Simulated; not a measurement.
# LiYTeSe: complex band structure, part 2 of 3

Aim: relax a made-up compound, LiYTeSe, and see how good a tunnel barrier it would be. It is built by putting Te for part of the Se in the LiYSe2 structure of space group R-3m, with the volume rescaled by atomic radii. The parent structure comes from the Materials Project.

PBE DFT, plane waves, PAW files (the session's first sound run).

So far, gap on the k-mesh (eV): step 3 (the bulk crystal and its band edges) 1.09.

The structure was built from a prototype and need not be the compound's stable phase.

### Step 4. Complex bands

This step: PBE DFT, plane waves, PAW files; complex bands by layer matching along the plane's normal.

The same crystal is laid in a cell whose first two vectors span the (001) plane (indices of the standard conventional cell, whose axes can be ordered otherwise than in the bulk input). At fixed energy and wavevector in the plane the solver finds all kz, real and complex. A few wavevectors are listed, (0, 0), (-0.5, -0.5) and (0.5, 0) in units of the plane's reciprocal vectors; the slowest state needn't be among them.

File input.yaml:

```yaml
crystal:
  lattice:
    - [4.203168487, 0.0, 0.0]
    - [2.101584244, 3.640050686, 0.0]
    - [2.101584244, -1.213350229, 6.790361396]
  atoms:
    - { symbol: Li, position: [0.992962398, 0.503518801, 0.510556403] }
    - { symbol: "Y", position: [0.0133305756, 0.9933347122, 0.9800041366] }
    - { symbol: Se, position: [0.499028005, 0.2504859975, 0.7514579925] }
    - { symbol: Te, position: [0.4946790214, 0.7526604893, 0.2579814679] }
kpoints:
  mp_grid: { grid: [8, 8, 8] }
scf:
  occupations: { method: fixed }
hamiltonian:
  xc: pbe
output:
  eigenvalues: true
  transmission:
    leads: [[0, 0]]
    kpoints: [[0.0, 0.0], [-0.5, -0.5], [0.5, 0.0]]
    e_range: [-1.0, 2.09]
    de: 0.06
```

Started as:

```sh
$ dft run input.yaml --threads 2 --pin off --max-ram 4096MiB --backend cpu --events-out ev --progress --plain --runs-dir out
```

Numbers of over 12 decimals in the logs are rounded to 6 here.

What it wrote:

```text
[...]
Crystal: 4 atoms, lattice volume = 103.891 Å³
Basis set: ecut = 420 eV, 1973 PW (Γ)
Bands: 28, of which v1, the nominal top of the filled ones, is band 23 counted from 1 (22 counted from 0)
Symmetry: 6 space group operations
[...]
k-points: 65 of 512 (time reversal used)
[...]
SCF iter   1: F=—  HF=-16508.409854 eV  |F-HF|=—  |Δ(HF+E_count)|=         —  Δρ=9.27e-4  dr2=1.79e-3  ethr=1.77e-3  ⟨swp⟩=5.0  Hψ=6948  notcnv=0  defer=122
[...]
SCF iter   7: F=-16508.408911 eV  HF=-16508.408911 eV  |F-HF|=3.31e-9  |Δ(HF+E_count)|=   9.86e-9  Δρ=2.21e-6  dr2=8.02e-9  ethr=2.17e-10  ⟨swp⟩=10.0  Hψ=7491  notcnv=0
SCF 1 converged in 7 iterations: F = -16508.408911 eV  dr2 = 8.02e-9
[...]
transmission: 10 of 30 steps passed
transmission: 20 of 30 steps passed
transmission: 30 of 30 steps passed
SCF converged after 7 iterations
Free energy (F): -16508.408911 eV
[...]
Internal energy: -16508.408911 eV  (E = F + TS)
E sigma→0 (E₀):  -16508.408911 eV
Fermi energy:    7.571187 eV
[...]
--- Band table (eV; the first three rows and the last of 65) ---
  k-point 0: bands = [... 19 lower, 5.5598, 7.3217, 7.5712, 7.5712, 9.8116, 9.8116, 10.0794, 10.4425, ... 1 higher]
  k-point 1: bands = [... 19 lower, 5.5674, 7.0583, 7.5525, 7.5525, 9.8187, 9.8187, 10.0934, 10.6049, ... 1 higher]
  k-point 2: bands = [... 19 lower, 5.5863, 6.4638, 7.5078, 7.5078, 9.8307, 9.8307, 10.0100, 11.0546, ... 1 higher]
  k-point 64: bands = [... 19 lower, 4.7044, 5.3043, 5.9578, 6.3448, 9.7171, 10.6694, 10.7940, 11.6900, ... 1 higher]
--- Transmission ---
  basis      : 127 plane waves across, 10 finite elements along
  points     : 3, as listed
  energies   : 52 from -1.000000 to 2.060000 eV about the Fermi level, 0.060000 eV apart; the leads are filled to 0.548999 eV, and channels, transmission and decay are at 0.560000 eV
  crystal 0  : Li1Se1Y1Te1, at the sites [0, 0], period 6.7904 Å: whole cells are its period
    offset         : up to 0.0000 Å between an atom of the period and one for which it stands
    channels       : 0.000000e0 a spin
    conductance    : none, the energies end too early or step too widely for 300 K: set another output.transmission.e_range or a lower de, or, where they end at an eighth of basis.ecutwfc, a higher one
    slowest decay  : 0.1633 /Å at (0.0000, 0.0000)
```

Wall time 26 s (2 threads of Arm Neoverse V2, shared host); peak memory 0.45 GiB.

Numbers from this step:

```yaml
free_energy: -16508.4089 eV
fermi_energy: 7.571 eV
gap_on_the_k_mesh: 1.098 eV
level_to_which_the_leads_are_filled: 0.5490 eV from the Fermi level
decay_constant_at_the_filling_level_zone_centre: 0.1633 Å⁻¹
decay_constant_at_the_filling_level_slowest_listed_point: 0.1633 Å⁻¹
```

K parallel (0, 0); values up to 1.5 1/Å, a degenerate pair printed once or twice; energies at which all values exceed this have no row. Im kz of the slowest decaying states against energy, zero at the highest filled level on the SCF mesh:

| energy (eV) | decay 1 (Å⁻¹) | decay 2 (Å⁻¹) | decay 3 (Å⁻¹) | decay 4 (Å⁻¹) |
| --- | --- | --- | --- | --- |
| -1.00 | 0.472 | 0.844 | 0.897 | 1.30 |
| -0.82 | 0.454 | 0.825 | 0.871 | 1.29 |
| -0.70 | 0.435 | 0.811 | 0.854 | 1.28 |
| -0.52 | 0.393 | 0.791 | 0.829 | 1.26 |
| -0.40 | 0.349 | 0.777 | 0.812 | 1.25 |
| -0.22 | 0.0367 | 0.233 | 0.755 | 0.787 |
| -0.10 | 0.0808 | 0.740 | 0.771 | 1.23 |
| 0.02 | 0.106 | 0.113 | 0.724 | 0.754 |
| 0.08 | 0.116 | 0.212 | 0.716 | 0.746 |
| 0.20 | 0.132 | 0.303 | 0.700 | 0.730 |
| 0.38 | 0.150 | 0.371 | 0.674 | 0.706 |
| 0.56 | 0.163 | 0.410 | 0.648 | 0.682 |
| 0.68 | 0.170 | 0.426 | 0.629 | 0.665 |
| 0.86 | 0.177 | 0.441 | 0.599 | 0.640 |
| 0.98 | 0.181 | 0.446 | 0.577 | 0.623 |
| 1.16 | 0.183 | 0.448 | 0.543 | 0.596 |
| 1.28 | 0.183 | 0.445 | 0.519 | 0.577 |
| 1.46 | 0.182 | 0.436 | 0.478 | 0.547 |
| 1.58 | 0.179 | 0.425 | 0.448 | 0.525 |
| 1.76 | 0.172 | 0.397 | 0.402 | 0.487 |
| 1.88 | 0.166 | 0.356 | 0.379 | 0.457 |
| 2.06 | 0.152 | 0.280 | 0.322 | 0.396 |

K parallel (-0.5, -0.5); values up to 1.5 1/Å, a degenerate pair printed once or twice; energies at which all values exceed this have no row. Table of Im kz of the slowest decaying states by energy, zero at the highest filled level on the SCF mesh:

| energy (eV) | decay 1 (Å⁻¹) | decay 2 (Å⁻¹) | decay 3 (Å⁻¹) | decay 4 (Å⁻¹) |
| --- | --- | --- | --- | --- |
| -1.000 | 0.229 | 0.841 | 1.46 | - |
| -0.820 | 0.261 | 0.823 | 1.45 | - |
| -0.580 | 0.249 | 0.265 | 0.312 | 0.797 |
| -0.400 | 0.266 | 0.311 | 0.337 | 0.777 |
| -0.220 | 0.266 | 0.353 | 0.355 | 0.756 |
| 0.020 | 0.261 | 0.373 | 0.392 | 0.728 |
| 0.200 | 0.253 | 0.382 | 0.413 | 0.706 |
| 0.380 | 0.240 | 0.388 | 0.429 | 0.683 |
| 0.620 | 0.213 | 0.393 | 0.443 | 0.651 |
| 0.800 | 0.179 | 0.394 | 0.450 | 0.626 |
| 0.980 | 0.121 | 0.394 | 0.454 | 0.601 |
| 1.220 | 0.391 | 0.456 | 0.566 | 1.25 |
| 1.400 | 0.387 | 0.455 | 0.540 | 1.22 |
| 1.580 | 0.381 | 0.451 | 0.513 | 1.19 |
| 1.820 | 0.173 | 0.369 | 0.444 | 0.478 |
| 2.000 | 0.234 | 0.357 | 0.435 | 0.453 |

K parallel (0.5, 0); values up to 1.5 1/Å, a degenerate pair printed once or twice; energies at which all values exceed this have no row. Im kz of the slowest decaying states against energy, zero at the highest filled level on the SCF mesh:

| energy (eV) | decay 1 (Å⁻¹) | decay 2 (Å⁻¹) | decay 3 (Å⁻¹) | decay 4 (Å⁻¹) |
| --- | --- | --- | --- | --- |
| -1.000 | 0.229 | 0.841 | 1.46 | - |
| -0.820 | 0.261 | 0.823 | 1.45 | - |
| -0.580 | 0.249 | 0.265 | 0.312 | 0.797 |
| -0.400 | 0.266 | 0.311 | 0.337 | 0.777 |
| -0.220 | 0.266 | 0.353 | 0.355 | 0.756 |
| 0.020 | 0.261 | 0.373 | 0.392 | 0.728 |
| 0.200 | 0.253 | 0.382 | 0.413 | 0.706 |
| 0.380 | 0.240 | 0.388 | 0.429 | 0.683 |
| 0.620 | 0.213 | 0.393 | 0.443 | 0.651 |
| 0.800 | 0.179 | 0.394 | 0.450 | 0.626 |
| 0.980 | 0.121 | 0.394 | 0.454 | 0.601 |
| 1.220 | 0.391 | 0.456 | 0.566 | 1.25 |
| 1.400 | 0.387 | 0.455 | 0.540 | 1.22 |
| 1.580 | 0.381 | 0.451 | 0.513 | 1.19 |
| 1.820 | 0.173 | 0.369 | 0.444 | 0.478 |
| 2.000 | 0.234 | 0.357 | 0.435 | 0.453 |

At the listed wavevectors the last open channel is at -0.04 eV and the next at +1.10 eV on the grid. At +0.56 eV, the grid energy nearest the filling level (the middle of the gap on the SCF mesh), the slowest state at the listed wavevectors decays with κ = 0.163 Å⁻¹, its amplitude falling by e over 6.1 Å. Through 1 nm of this crystal that state's transmission falls by exp(−2 × 0.163 Å⁻¹ × 10 Å) = 0.038.

### Step 5. Decay over the two-dimensional zone

The listed points could miss the slowest state, so one energy near mid-gap is solved on a mesh of 12×12.

Edit input.yaml of step 4 so:

```diff
@@ -18,6 +18,2 @@
   eigenvalues: true
-  transmission:
-    leads: [[0, 0]]
-    kpoints: [[0.0, 0.0], [-0.5, -0.5], [0.5, 0.0]]
-    e_range: [-1.0, 2.09]
-    de: 0.06
+  transmission: { leads: [[0, 0]], kmesh: [12, 12], e_range: [0.55, 0.56], de: 0.05 }
```

What it wrote:

```text
[...]
Crystal: 4 atoms, lattice volume = 103.891 Å³
Basis set: ecut = 420 eV, 1973 PW (Γ)
Bands: 28, of which v1, the nominal top of the filled ones, is band 23 counted from 1 (22 counted from 0)
Symmetry: 6 space group operations
[...]
k-points: 65 of 512 (time reversal used)
[...]
SCF iter   1: F=—  HF=-16508.409854 eV  |F-HF|=—  |Δ(HF+E_count)|=         —  Δρ=9.27e-4  dr2=1.79e-3  ethr=1.77e-3  ⟨swp⟩=5.0  Hψ=6948  notcnv=0  defer=122
[...]
SCF iter   7: F=-16508.408911 eV  HF=-16508.408911 eV  |F-HF|=3.31e-9  |Δ(HF+E_count)|=   9.86e-9  Δρ=2.21e-6  dr2=8.02e-9  ethr=2.17e-10  ⟨swp⟩=10.0  Hψ=7491  notcnv=0
SCF 1 converged in 7 iterations: F = -16508.408911 eV  dr2 = 8.02e-9
[...]
transmission: 36 of 171 steps passed
transmission: 72 of 171 steps passed
[...]
transmission: 171 of 171 steps passed
SCF converged after 7 iterations
Free energy (F): -16508.408911 eV
[...]
Internal energy: -16508.408911 eV  (E = F + TS)
E sigma→0 (E₀):  -16508.408911 eV
Fermi energy:    7.571187 eV
[...]
--- Band table (eV; the first three rows and the last of 65) ---
  k-point 0: bands = [... 19 lower, 5.5598, 7.3217, 7.5712, 7.5712, 9.8116, 9.8116, 10.0794, 10.4425, ... 1 higher]
  k-point 1: bands = [... 19 lower, 5.5674, 7.0583, 7.5525, 7.5525, 9.8187, 9.8187, 10.0934, 10.6049, ... 1 higher]
  k-point 2: bands = [... 19 lower, 5.5863, 6.4638, 7.5078, 7.5078, 9.8307, 9.8307, 10.0100, 11.0546, ... 1 higher]
  k-point 64: bands = [... 19 lower, 4.7044, 5.3043, 5.9578, 6.3448, 9.7171, 10.6694, 10.7940, 11.6900, ... 1 higher]
--- Transmission ---
  basis      : 127 plane waves across, 9 finite elements along
  points     : 19, standing for a mesh of 12 x 12
  energies   : 1 from 0.550000 to 0.550000 eV about the Fermi level; the leads are filled to 0.548999 eV, and channels, transmission and decay are at 0.550000 eV
[...]
channels       : 0.000000e0 a spin
    conductance    : none, crystal 0 has no channel at the energies, or these end too early or step too widely for 300 K: set another output.transmission.e_range or a lower de, or, where they end at an eighth of basis.ecutwfc, a higher one
    slowest decay  : 0.1627 /Å at (0.0000, 0.0000)
```

The job ended after 16 s (2 threads; peak memory 0.54 GiB).

This step gave:

```
least decay constant on the mesh : 0.1627 Å⁻¹
```

Slowest decay constant (1/Å; 0 where a channel is open) over k1 and k2. At 0.5500 eV from the Fermi level.

Values, 12 rows by 12 columns:
```
0.249 0.273 0.320 0.320 0.273 0.249 0.232 0.268 0.314 0.314 0.268 0.232
0.281 0.320 0.403 0.320 0.281 0.268 0.256 0.290 0.310 0.290 0.256 0.268
0.298 0.320 0.320 0.298 0.314 0.290 0.277 0.293 0.293 0.277 0.290 0.314
0.281 0.273 0.281 0.314 0.310 0.293 0.241 0.268 0.241 0.293 0.310 0.314
0.249 0.249 0.268 0.290 0.293 0.268 0.193 0.193 0.268 0.293 0.290 0.268
0.222 0.232 0.256 0.277 0.241 0.193 0.163 0.193 0.241 0.277 0.256 0.232
0.249 0.268 0.290 0.293 0.268 0.193 0.193 0.268 0.293 0.290 0.268 0.249
0.281 0.314 0.310 0.293 0.241 0.268 0.241 0.293 0.310 0.314 0.281 0.273
0.298 0.314 0.290 0.277 0.293 0.293 0.277 0.290 0.314 0.298 0.320 0.320
0.281 0.268 0.256 0.290 0.310 0.290 0.256 0.268 0.281 0.320 0.403 0.320
0.249 0.232 0.268 0.314 0.314 0.268 0.232 0.249 0.273 0.320 0.320 0.273
0.222 0.249 0.281 0.298 0.281 0.249 0.222 0.249 0.281 0.298 0.281 0.249
```
Columns: k1 (b1) from -0.5 to 0.417; rows upwards: k2 (b2) from -0.5 to 0.417.

The least value on the mesh is 0.163 Å⁻¹ at +0.55 eV. At that energy the listed points give about 0.163 Å⁻¹ by interpolation, so the mesh holds no clearly slower state.

### Step 6. Band edges at another level, cutoff 1170.09 eV

This step: PBE DFT, plane waves, norm-conserving files.

The edges again with norm-conserving files, at the same atoms. Against that run the cutoff is 1170 eV against 420.

File input.yaml:

```yaml
crystal:
  lattice:
    - [2.1015842436, 1.2133502288, 6.7903613958]
    - [-2.1015842436, 1.2133502288, 6.7903613958]
    - [0.0, -2.4267004576, 6.7903613958]
  atoms:
    - { symbol: Li, position: [0.496481199, 0.496481199, 0.496481199] }
    - { symbol: "Y", position: [0.0066652878, 0.0066652878, 0.0066652878] }
    - { symbol: Se, position: [0.7495140025, 0.7495140025, 0.7495140025] }
    - { symbol: Te, position: [0.2473395107, 0.2473395107, 0.2473395107] }
kpoints:
  mp_grid: { grid: [6, 6, 6] }
  band_path: { path: [VBM, CBM], npoints: 30 }
scf:
  occupations: { method: fixed }
hamiltonian:
  xc: pbe
  pseudopotentials: { kind: nc }
output:
  eigenvalues: true
```

What it wrote:

```text
[...]
Crystal: 4 atoms, lattice volume = 103.891 Å³
Basis set: ecut = 1170.089609 eV, 9385 PW (Γ), FFT grids on a1−a3, a2−a3, a3
Bands: 28, of which v1, the nominal top of the filled ones, is band 23 counted from 1 (22 counted from 0)
Symmetry: 6 space group operations
[...]
k-points: 32 of 216 (time reversal used)
[...]
SCF iter   1: F=—  HF=-7576.987453 eV  |F-HF|=—  |Δ(HF+E_count)|=         —  Δρ=4.96e-2  dr2=7.71e0  ethr=3.10e-3  ⟨swp⟩=7.0  Hψ=4027  notcnv=0  defer=84
[...]
SCF iter   9: F=-7575.305168 eV  HF=-7575.305168 eV  |F-HF|=5.73e-9  |Δ(HF+E_count)|=   8.45e-8  Δρ=2.90e-6  dr2=9.94e-9  ethr=2.17e-10  ⟨swp⟩=20.3  Hψ=6584  notcnv=0
SCF 1 converged in 9 iterations: F = -7575.305168 eV  dr2 = 9.94e-9
[...]
SCF converged after 9 iterations
Free energy (F): -7575.305168 eV
[...]
Internal energy: -7575.305168 eV  (E = F + TS)
E sigma→0 (E₀):  -7575.305168 eV
Fermi energy:    7.775800 eV
[...]
--- Band table (eV; the first three rows and the last of 32) ---
  k-point 0: bands = [... 19 lower, 5.7607, 7.5255, 7.7758, 7.7758, 10.0110, 10.0110, 10.2783, 10.6444, ... 1 higher]
  k-point 1: bands = [... 19 lower, 5.7485, 6.5421, 7.3142, 7.4122, 9.8533, 10.4951, 10.5320, 11.1984, ... 1 higher]
  k-point 2: bands = [... 19 lower, 5.1779, 5.6439, 6.4783, 7.0507, 9.5345, 11.1235, 11.1601, 11.8502, ... 1 higher]
  k-point 31: bands = [... 19 lower, 5.8148, 5.8148, 7.6502, 7.6502, 10.0346, 10.0346, 10.0826, 11.8386, ... 1 higher]
```

It took 55 s on 2 threads; peak memory 0.61 GiB; 1.8 min of CPU time.

This step gave:

```
free energy        : -7575.3052 eV
Fermi energy       : 7.776 eV
gap on the k-mesh  : 1.094 eV
gap on path        : 1.094 eV, by band count; negative where bands overlap
direct gap on path : 2.188 eV
```

Electronic bands along the path, in eV, zero at the Fermi level (highest filled level under fixed occupations); v1 is the highest filled band, c1 the lowest empty one:

| point | v4 | v3 | v2 | v1 | c1 | c2 | c3 | c4 |
| --- | --- | --- | --- | --- | --- | --- | --- | --- |
| VBM | -2.02 | -0.25 | 0.00 | 0.00 | 2.24 | 2.24 | 2.50 | 2.87 |
| halfway | -2.10 | -2.06 | -0.71 | -0.56 | 1.86 | 2.80 | 2.97 | 3.97 |
| CBM | -2.06 | -1.65 | -1.31 | -1.09 | 1.09 | 3.46 | 3.69 | 3.75 |

The searched edges give 1.09 eV, as on the mesh.

(Part 2 of 3 ends here.)

[Logs are printed without paths, hosts, clocks, repeated set-up lines and the standing remarks that a program may print on its own settings, such as how far it seeks lower states.]

[Hosts, paths, dates, database ids (printed as entryN), source tags and the programs' standing remarks are cut or masked in the printed files.]
